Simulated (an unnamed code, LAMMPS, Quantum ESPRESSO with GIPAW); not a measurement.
# Melt-quench, DFT and GIPAW on a model silicon aluminium oxynitride glass

Aim: build a small model, relax it by DFT, and compute the NMR parameters of every atom, sorted by its surroundings. The system is a silicon aluminium oxynitride glass of 25 atoms, Si6Al2Ca2O11N4.

### 1. A classical quench

A glass has no crystal structure to start from, so one is made by melting and cooling.

3 SiO2, 1 Si3N4, 1 Al2O3 and 2 CaO are placed at random in a cube, melted at 3500 K and cooled at 20 K/ps under a pair potential with partial charges, then annealed from 600 K and put through a short minimisation. The parameters are a working set for making starting structures, not a validated force field for this composition.

glass.data

```
glass

25 atoms
5 atom types

0 6.8683 xlo xhi
0 6.8683 ylo yhi
0 6.8683 zlo zhi

Masses

1 28.085 # Si
2 26.982 # Al
3 40.078 # Ca
4 15.999 # O
5 14.007 # N

Atoms # charge

1 1 2.4000 1.6502 4.1464 0.5626
2 1 2.4000 4.7846 6.3354 5.1851
3 1 2.4000 6.1018 5.2356 3.5109
4 1 2.4000 4.0313 0.2254 0.7390
5 1 2.4000 2.1104 5.8970 3.5487
6 1 2.4000 3.8079 2.2679 2.2882
7 2 1.8000 1.6066 4.5217 2.4985
8 2 1.8000 2.2897 2.8754 5.7155
9 3 1.2000 1.6449 6.5342 6.5126
10 3 1.2000 6.2670 3.0634 2.5005
11 4 -1.2000 6.6318 6.7348 5.1163
12 4 -1.2000 4.9329 3.9290 0.0834
13 4 -1.2000 0.9111 1.4599 4.9129
14 4 -1.2000 0.2416 2.4092 0.0278
15 4 -1.2000 1.8895 0.1117 2.1120
16 4 -1.2000 3.8567 1.8786 6.7736
17 4 -1.2000 1.0745 3.1247 4.2007
18 4 -1.2000 6.0318 3.3998 4.3315
19 4 -1.2000 3.9773 4.3976 3.5221
20 4 -1.2000 6.8185 4.1743 6.4258
21 4 -1.2000 3.8931 2.8802 4.5941
22 5 -1.8000 5.2286 1.3027 1.9371
23 5 -1.8000 3.0069 0.1411 5.3212
24 5 -1.8000 6.5051 6.0411 0.0913
25 5 -1.8000 0.0010 5.9599 1.9407
```

in.glass

```
units metal
atom_style charge
boundary p p p
read_data glass.data
pair_style hybrid/overlay coul/dsf 0.25 8.0 pedone 5.5
pair_coeff * * coul/dsf
pair_coeff 1 1 pedone 0 1 1 20 # Si-Si
pair_coeff 1 2 pedone 0 1 1 20 # Si-Al
pair_coeff 1 3 pedone 0 1 1 20 # Si-Ca
pair_coeff 1 4 pedone 0.340554 2.0067 2.1 1 # Si-O
pair_coeff 1 5 pedone 0.44272 2.0067 2.2 1 # Si-N
pair_coeff 2 2 pedone 0 1 1 20 # Al-Al
pair_coeff 2 3 pedone 0 1 1 20 # Al-Ca
pair_coeff 2 4 pedone 0.361581 1.900442 2.164818 0.9 # Al-O
pair_coeff 2 5 pedone 0.470055 1.900442 2.264818 0.9 # Al-N
pair_coeff 3 3 pedone 0 1 1 20 # Ca-Ca
pair_coeff 3 4 pedone 0.030211 2.241334 2.923245 5 # Ca-O
pair_coeff 3 5 pedone 0.0392743 2.241334 3.023245 5 # Ca-N
pair_coeff 4 4 pedone 0.042395 1.379316 3.618701 22 # O-O
pair_coeff 4 5 pedone 0.042395 1.379316 3.763449 22 # O-N
pair_coeff 5 5 pedone 0.042395 1.379316 3.913987 22 # N-N
neigh_modify every 1 delay 0 check yes one 4000
minimize 1e-6 1e-6 300 3000
reset_timestep 0
timestep 0.001
velocity all create 3500 172 mom yes rot yes
thermo_style custom step temp pe press vol density
thermo 5000
fix 1 all nvt temp 3500 3500 0.1
run 20000
unfix 1
timestep 0.002
thermo 6666
dump 1 all custom 16000 quench.dump id type xs ys zs
dump_modify 1 sort id
fix 2 all nvt temp 3500 300 0.1
run 80000
unfix 2
undump 1
thermo 2500
fix 3 all npt temp 600 300 0.1 iso 1.0 1.0 1.0
run 15000
unfix 3
fix 4 all box/relax iso 0.0
minimize 1e-10 1e-8 2000 20000
write_dump all custom final.dump id type xs ys zs modify sort id
```

Launch:

```bash
$ lmp -in in.glass -log none -nocite
```

Numbers of over 12 decimals in the logs are rounded to 6 here.

What it wrote:

```text
LAMMPS
  orthogonal box = (0 0 0) to (6.8683 6.8683 6.8683)
  25 atoms
   Step          Temp          E_pair         E_mol          TotEng         Press
         0   0             -206.30262      0             -206.30262      445784.27
        72   0             -438.34105      0             -438.34105      25361.72
Loop on 1 procs for 72 steps with 25 atoms
Minimization stats:
  Stopping criterion = linesearch alpha is zero
  Energy initial, next-to-last, final =
     -206.302617315677    -438.3410510363    -438.3410510363
   Step          Temp          PotEng         Press          Volume        Density
         0   3500          -438.34105      61156.134      324.00206      2.7401127
      5000   3695.6173     -430.48047      99205.053      324.00206      2.7401127
     10000   3562.292      -428.1657       50933.353      324.00206      2.7401127
     15000   3450.4519     -431.88584      136174.79      324.00206      2.7401127
     20000   3694.6147     -428.10073      64894.731      324.00206      2.7401127
Loop on 1 procs for 20000 steps with 25 atoms
   Step          Temp          PotEng         Press          Volume        Density
     20000   3694.6147     -428.10073      64894.731      324.00206      2.7401127
     26664   3249.1413     -425.0019       61961.847      324.00206      2.7401127
     33330   2328.627      -428.75379     -64187.95       324.00206      2.7401127
     39996   2609.767      -431.38775      49796.71       324.00206      2.7401127
     46662   2826.9674     -433.14567     -13562.075      324.00206      2.7401127
     53328   2109.2678     -430.24541      53559.856      324.00206      2.7401127
     59994   1897.336      -432.23105      82260.92       324.00206      2.7401127
     66660   1424.3013     -435.88574      42515.757      324.00206      2.7401127
     73326   1099.7659     -435.97386      24928.737      324.00206      2.7401127
     79992   974.38493     -437.0997      -1377.4484      324.00206      2.7401127
     86658   729.46101     -438.58651      12158.364      324.00206      2.7401127
     93324   630.92434     -439.38013     -11308.622      324.00206      2.7401127
     99990   366.59589     -440.08138      5831.7622      324.00206      2.7401127
    100000   322.22119     -439.95428      10810.326      324.00206      2.7401127
Loop on 1 procs for 80000 steps with 25 atoms
   Step          Temp          PotEng         Press          Volume        Density
    100000   322.22119     -439.95428      10810.326      324.00206      2.7401127
    102500   414.82742     -439.08927      1608.1809      329.35566      2.6955728
    105000   336.2102      -439.24827      26424.702      322.97324      2.7488412
    107500   462.48437     -439.45956      9599.2765      327.68206      2.7093401
    110000   433.33108     -439.59608     -13499.159      334.45375      2.6544841
    112500   328.99934     -439.93587      23562.437      323.27597      2.7462671
    115000   253.25776     -439.99301      10961.34       327.96073      2.707038
Loop on 1 procs for 15000 steps with 25 atoms
WARNING: Energy due to 1 extra global DOFs will be included in minimizer energies
   Step          Temp          PotEng         Press          Volume        Density
    115000   253.25776     -439.99301      10961.34       327.96073      2.707038
    115011   253.25776     -439.99872      8459.2339      328.38015      2.7035805
Loop on 1 procs for 11 steps with 25 atoms
Minimization stats:
  Stopping criterion = energy tolerance
  Energy initial, next-to-last, final =
     -439.993013729977  -439.998724679927  -439.998724692848
```

### 2. Relaxing the model

Shieldings move by ppm for hundredths of an ångström, so the atoms must first be relaxed by DFT. The cell keeps its cubic shape and may change its volume.

This step: DFT, PBE, plane-wave PAW, default files, scalar-relativistic, relaxation (unnamed code).

input.yaml

```yaml
crystal:
  lattice:
    - [6.8990977549, 0.0, 0.0]
    - [0.0, 6.8990977549, 0.0]
    - [0.0, 0.0, 6.8990977549]
  atoms:
    - { symbol: Si, position: [0.167616, 0.460412, 0.222934] }
    - { symbol: Si, position: [0.789471, 0.877684, 0.213902] }
    - { symbol: Si, position: [0.894988, 0.21535, 0.940779] }
    - { symbol: Si, position: [0.942565, 0.637165, 0.582197] }
    - { symbol: Si, position: [0.471471, 0.166744, 0.082533] }
    - { symbol: Si, position: [0.030632, 0.994032, 0.583887] }
    - { symbol: Al, position: [0.25109, 0.788394, 0.929629] }
    - { symbol: Al, position: [0.636587, 0.553257, 0.911999] }
    - { symbol: Ca, position: [0.417632, 0.776794, 0.459473] }
    - { symbol: Ca, position: [0.30928, 0.330134, 0.701663] }
    - { symbol: O, position: [0.948024, 0.150775, 0.724812] }
    - { symbol: O, position: [0.910327, 0.020374, 0.084045] }
    - { symbol: O, position: [0.764719, 0.582174, 0.708454] }
    - { symbol: O, position: [0.360149, 0.333924, 0.214463] }
    - { symbol: O, position: [0.57936, 0.021392, 0.223022] }
    - { symbol: O, position: [0.334865, 0.041868, 0.931888] }
    - { symbol: O, position: [0.241417, 0.700994, 0.170313] }
    - { symbol: O, position: [0.710054, 0.689436, 0.104181] }
    - { symbol: O, position: [0.077037, 0.780829, 0.734087] }
    - { symbol: O, position: [0.407019, 0.633306, 0.833654] }
    - { symbol: O, position: [0.226244, 0.052988, 0.507637] }
    - { symbol: "N", position: [0.876323, 0.85646, 0.447312] }
    - { symbol: "N", position: [0.643873, 0.285719, 0.950742] }
    - { symbol: "N", position: [0.042504, 0.384464, 0.02351] }
    - { symbol: "N", position: [0.096254, 0.501106, 0.461707] }
  symmetry: { detect: false }
kpoints:
  mp_grid: { grid: [2, 2, 2] }
scf:
  occupations: { method: fermi_dirac, width: 0.05 }
hamiltonian:
  xc: pbe
output:
  forces: true
  stress: true
relax:
  f_tol: 0.04
  max_steps: 100
  escape_saddle: false
  cell: { stress_tol: 0.6, fix: [shape] }
```

Launch:

```bash
$ dft run input.yaml --threads 4 --pin off --max-ram 8192MiB --backend cpu --events-out ev --progress --plain --runs-dir out
```

What it wrote:

```text
Engine: dft, aarch64-unknown-linux-gnu
Pseudopotentials: kind: paw
Pseudopotential: Si, paw, valence charge 4, recommended cutoff 420 eV (normal), Si.paw
Pseudopotential: Al, paw, valence charge 3, recommended cutoff 420 eV (normal), Al.paw
Pseudopotential: Ca, paw, valence charge 10, recommended cutoff 420 eV (normal), Ca.paw
Pseudopotential: O, paw, valence charge 6, recommended cutoff 420 eV (normal), O.paw
Pseudopotential: N, paw, valence charge 5, recommended cutoff 420 eV (normal), N.paw
Functional definition: PBE
  parameter kappa = 0.804
  parameter beta = 0.066725
  exchange = pbe_x(kappa = kappa, mu = beta*pi^2/3)
  correlation = pbe_c(beta = beta)
Crystal: 25 atoms, lattice volume = 328.380 Å³
Basis set: ecut = 420 eV, 6403 PW (Γ), exchange–correlation on 96×96×96 points (8 copies of the dense FFT grid, shifted against one another)
Bands: 93, of which v1, the nominal top of the filled ones, is band 68 counted from 1 (67 counted from 0)
Symmetry: 1 space group operations
k-points: 8
Non-local potential: Si, projectors of the file, l = 0: 2, l = 1: 2, l = 2: 2
Non-local potential: Al, projectors of the file, l = 0: 2, l = 1: 2, l = 2: 1
Non-local potential: Ca, projectors of the file, l = 0: 3, l = 1: 2, l = 2: 2
Non-local potential: O, projectors of the file, l = 0: 2, l = 1: 2, l = 2: 1
Non-local potential: N, projectors of the file, l = 0: 2, l = 1: 2, l = 2: 1
PAW form: soft (Blöchl's): semilocal exchange-correlation on the pseudo side does not see the compensation charge
PAW one-centre angular grid: Si, 110 points (default); XC on 64 Gauss nodes
PAW one-centre angular grid: Al, 110 points (default); XC on 64 Gauss nodes
PAW one-centre angular grid: Ca, 110 points (default); XC on 64 Gauss nodes
PAW one-centre angular grid: O, 110 points (default); XC on 64 Gauss nodes
PAW one-centre angular grid: N, 110 points (default); XC on 64 Gauss nodes
Initial density: superposition of atomic densities (neutral atoms: chi_scale 0, normalization atom), corrected by the library's trained network
Initial wavefunctions: pseudopotential atomic-orbital guess
Functional: x = pbe(κ = 0.804, μ = 0.219515), c = pbe(β = 0.066725)
SCF iter   1: F=—  HF=-16329.187482 eV  |F-HF|=—  |Δ(HF+E_count)|=         —  Δρ=3.21e-3  dr2=4.68e-2  ethr=1.77e-3  ⟨swp⟩=9.2  Hψ=4206  notcnv=0  defer=65
preconditioner: auto → Resta (q_TF=auto, 2.356 Å⁻¹)  ε∞=3.4  [insulator: Δε(μ)=2.709 eV  Ē_g=15.052 eV  σ=0.050 eV  W_gap=1.00  n_scr=80 (ndim 8)  ℏωp=23.5 eV  f_vac=0.105  D(μ)=0.00/eV (n_scr^D=0)  ε∞_Penn≈3.4]
SCF iter   2: F=—  HF=-16329.182442 eV  |F-HF|=—  |Δ(HF+E_count)|=   5.04e-3  Δρ=1.58e-3  dr2=8.61e-3  ethr=3.44e-5  ⟨swp⟩=2.0  Hψ=1345  notcnv=0  defer=99
SCF iter   3: F=—  HF=-16329.182392 eV  |F-HF|=—  |Δ(HF+E_count)|=   4.94e-5  Δρ=6.47e-4  dr2=2.25e-3  ethr=6.33e-6  ⟨swp⟩=2.8  Hψ=1017  notcnv=0  defer=99
SCF iter   4: F=—  HF=-16329.182386 eV  |F-HF|=—  |Δ(HF+E_count)|=   6.60e-6  Δρ=2.19e-4  dr2=1.70e-4  ethr=1.65e-6  ⟨swp⟩=2.0  Hψ=954  notcnv=0  defer=99
SCF iter   5: F=—  HF=-16329.182423 eV  |F-HF|=—  |Δ(HF+E_count)|=   3.70e-5  Δρ=1.06e-4  dr2=3.78e-5  ethr=1.25e-7  ⟨swp⟩=2.0  Hψ=1020  notcnv=0  defer=99
SCF iter   6: F=—  HF=-16329.182832 eV  |F-HF|=—  |Δ(HF+E_count)|=   4.09e-4  Δρ=4.04e-5  dr2=5.16e-6  ethr=2.78e-8  ⟨swp⟩=2.0  Hψ=1041  notcnv=0  defer=107
SCF iter   7: F=—  HF=-16329.182834 eV  |F-HF|=—  |Δ(HF+E_count)|=   1.96e-6  Δρ=1.48e-5  dr2=6.93e-7  ethr=3.79e-9  ⟨swp⟩=2.0  Hψ=1020  notcnv=0  defer=107
SCF iter   8: F=—  HF=-16329.182835 eV  |F-HF|=—  |Δ(HF+E_count)|=   5.52e-7  Δρ=6.70e-6  dr2=1.52e-7  ethr=5.10e-10  ⟨swp⟩=2.0  Hψ=1060  notcnv=0  defer=107
SCF iter   9: F=-16329.182835 eV  HF=-16329.182835 eV  |F-HF|=8.04e-9  |Δ(HF+E_count)|=   9.46e-8  Δρ=1.80e-6  dr2=1.22e-8  ethr=7.35e-11  ⟨swp⟩=4.0  Hψ=2250  notcnv=0
[...]
basis re-selected at this cell: Δ(F+E_penalty+E_count) = -9.622e-4 eV, ΔP = +0.012 GPa vs the last step (what re-selecting the basis moved, of the pressure what is left beyond the Pulay correction that the steps carried, after the strain that the cell walked since its last selection, with what the two solves' SCF thresholds leave and, on support functions, any second-order correction that the steps lacked; it is no m [...]
SCF converged after 3 iterations
Free energy (F): -16331.517874 eV
Harris-Foulkes:  -16331.517871 eV  (|F-HF|=3.48e-6)
Internal energy: -16331.517874 eV  (E = F + TS)
E sigma→0 (E₀):  -16331.517874 eV
Fermi energy:    6.970633 eV
--- Per-component energies (eV) ---
  E_band       = -574.696123
  E_kinetic    = 3367.970890
  E_local      = -8211.417000  (includes V_loc(G=0)·N_el)
  E_nonlocal   = 1000.068776
  E_hartree    = 2972.349979
  E_xc         = -1754.163441
  E_vxc        = -2044.689432  (∫ρ·V_xc dr)
  E_paw        = -7985.407615  (= ΣΔE_a)
  E_vpaw       = -631.357561  (= ΣTr[D̂ρ^β])
  E_aug_tail   = 0.028197  (compensation charges beyond the density's cutoff)
  E_ewald      = -5720.947661
  E_smearing   = -0.000000  (= −TS)
  E_closure    = -0.000000  (closes the sum)
  Σ components = -16331.517874   (vs F -16331.517874, Δ=0.00e0)
--- Forces (eV/Å), atoms counted from 1 ---
  atom   1  Si     0.01906171     0.00720203    -0.02283550
  atom   2  Si    -0.00127801    -0.00637982    -0.00246357
  atom   3  Si     0.02353147    -0.00047249     0.01347720
  atom   4  Si     0.00229947    -0.00202750     0.01910664
  atom   5  Si    -0.01533848    -0.00474109    -0.01886242
  atom   6  Si    -0.00886568    -0.00291549    -0.00887383
  atom   7  Al     0.00912773    -0.00363458     0.01117694
  atom   8  Al    -0.01629211     0.00554477    -0.00388408
  atom   9  Ca     0.00696072    -0.00114619    -0.00228376
  atom  10  Ca     0.01790527     0.00142461     0.01719319
  atom  11  O     -0.00218913     0.00542166    -0.00573173
  atom  12  O     -0.00106028     0.00630068    -0.00748995
  atom  13  O      0.00377298     0.00341944    -0.00655457
  atom  14  O     -0.00671553    -0.00571581     0.03113076
[...]
atom  21  O      0.00094908     0.00289451     0.00318222
  atom  22  N     -0.01488063     0.00077543     0.00967312
  atom  23  N      0.00871720    -0.00342220    -0.00179207
  atom  24  N     -0.00272050     0.00060142    -0.00103557
  atom  25  N     -0.01693334    -0.00996140    -0.00380562
  max |Σ_I F_I| component: 3.98e-5 eV/Å
--- Stress (GPa, compression-positive) ---
        2.220718      -0.318864      -3.540779
       -0.318857       1.525712      -2.499038
       -3.540777      -2.499041      -3.664710
  P = ⅓ Tr σ = 0.0272 GPa (0.272 kbar)
--- Relaxed structure (8 steps of the walk, 7 accepted, 1 SCFs on fresh bases) ---
  F+E_penalty+E_count = -16331.51787407 eV   max|allowed force component| = 3.113e-2 eV/Å   (the final SCF, on the basis selected at the relaxed cell)
  cell:  # Å, volume = 328.9133 Å³
    - [6.902830, 0, 0]
    - [0, 6.902830, 0]
    - [0, 0, 6.902830]
  atoms:
    - { symbol: Si, position: [0.166388, 0.470917, 0.210979] }
    - { symbol: Si, position: [0.783544, 0.889853, 0.212705] }
    - { symbol: Si, position: [0.887309, 0.226392, 0.954297] }
    - { symbol: Si, position: [0.943796, 0.635522, 0.561623] }
    - { symbol: Si, position: [0.478429, 0.169861, 0.099990] }
    - { symbol: Si, position: [0.026507, 0.985901, 0.593875] }
    - { symbol: Al, position: [0.259045, 0.794983, 0.928804] }
    - { symbol: Al, position: [0.644120, 0.555622, 0.901450] }
    - { symbol: Ca, position: [0.410763, 0.768632, 0.452994] }
    - { symbol: Ca, position: [0.267451, 0.320367, 0.715273] }
    - { symbol: O, position: [0.939053, 0.161013, 0.723216] }
    - { symbol: O, position: [0.923169, 0.021458, 0.077381] }
    - { symbol: O, position: [0.757784, 0.552011, 0.670309] }
    - { symbol: O, position: [0.365255, 0.331579, 0.229755] }
    - { symbol: O, position: [0.581438, 0.016761, 0.257136] }
    - { symbol: O, position: [0.339599, 0.040450, 0.952964] }
    - { symbol: O, position: [0.246679, 0.697182, 0.163276] }
    - { symbol: O, position: [0.710881, 0.694407, 0.107691] }
    - { symbol: O, position: [0.058752, 0.786767, 0.742483] }
    - { symbol: O, position: [0.416865, 0.637844, 0.799621] }
    - { symbol: O, position: [0.241389, 0.039079, 0.525222] }
    - { symbol: N, position: [0.879347, 0.852789, 0.440341] }
    - { symbol: N, position: [0.646190, 0.291371, 0.964274] }
    - { symbol: N, position: [0.047427, 0.398924, 0.00889093] }
    - { symbol: N, position: [0.108320, 0.496088, 0.454271] }
```

The job ended after 32 s (4 threads of Arm Neoverse V2, shared host; peak memory 1 GiB; 2 min of CPU time).

The steps of the relaxation:

```csv
step,energy less that of the first step (eV),largest force component (eV/Å),pressure (GPa),volume (Å³)
1,0.0000,4.1791,4.78,328.38
2,-1.3254,2.3077,3.04,329.03
3,-2.1005,0.6814,0.16,331.07
4,-2.3009,0.4544,0.29,328.86
5,-2.3081,0.3755,-0.04,329.95
6,-2.3298,0.1192,0.01,329.12
7,-2.3294,0.2278,0.02,328.57
8,-2.3341,0.0311,0.02,328.91
9*,-2.3350,0.0311,0.03,328.91
```

Relaxation steps marked * repeat the geometry before them on a plane-wave basis chosen anew for their cell, so energy and pressure can jump there. Relaxation step 7 was tried and not accepted.

```csv
cell as run,before,after,change
a (Å),6.899,6.903,+0.1 %
b (Å),6.899,6.903,+0.1 %
c (Å),6.899,6.903,+0.1 %
volume (Å³/atom),13.14,13.16,+0.2 %
```

The atoms that moved most (Å, as changes of fractional coordinates times the final cell):

```csv
atom,dx,dy,dz,length
O13,-0.048,-0.208,-0.263,0.339
Ca10,-0.289,-0.067,0.094,0.311
O20,0.068,0.031,-0.235,0.247
O15,0.014,-0.032,0.235,0.238
O21,0.105,-0.096,0.121,0.187
O16,0.033,-0.010,0.145,0.149
N24,0.034,0.100,-0.101,0.146
O19,-0.126,0.041,0.058,0.145
```

The relaxed structure:

```xyz
25
Lattice="6.9028 0.0000 0.0000 0.0000 6.9028 0.0000 0.0000 0.0000 6.9028" Properties=species:S:1:pos:R:3 pbc="T T T"
Si    1.1485    3.2507    1.4564
Si    5.4087    6.1425    1.4683
Si    6.1249    1.5627    6.5873
Si    6.5149    4.3869    3.8768
Si    3.3025    1.1725    0.6902
Si    0.1830    6.8055    4.0994
Al    1.7881    5.4876    6.4114
Al    4.4463    3.8354    6.2226
Ca    2.8354    5.3057    3.1269
Ca    1.8462    2.2114    4.9374
O     6.4821    1.1114    4.9922
O     6.3725    0.1481    0.5342
O     5.2309    3.8104    4.6270
O     2.5213    2.2888    1.5860
O     4.0136    0.1157    1.7750
O     2.3442    0.2792    6.5782
O     1.7028    4.8125    1.1271
O     4.9071    4.7934    0.7434
O     0.4056    5.4309    5.1252
O     2.8775    4.4029    5.5196
O     1.6663    0.2698    3.6255
N     6.0700    5.8867    3.0396
N     4.4605    2.0113    6.6562
N     0.3274    2.7537    0.0614
N     0.7477    3.4244    3.1358
```

[end of part 1 of 3]

[Banner, clock, file and message-heading lines were taken out of the pw.x and gipaw.x logs.]

[Logs are printed without paths, hosts, clocks, repeated set-up lines and the standing remarks that a program may print on its own settings, such as how far it seeks lower states.]

[Hosts, paths, dates, database ids (printed as entryN), source tags and the programs' standing remarks are cut or masked in the printed files.]

[Where a shifted k mesh is named, it is that of the shielding runs; field gradients and relaxations by the unnamed code can have run on the unshifted mesh.]

[This study's Quantum ESPRESSO runs used a patched development version (8.0dev).]
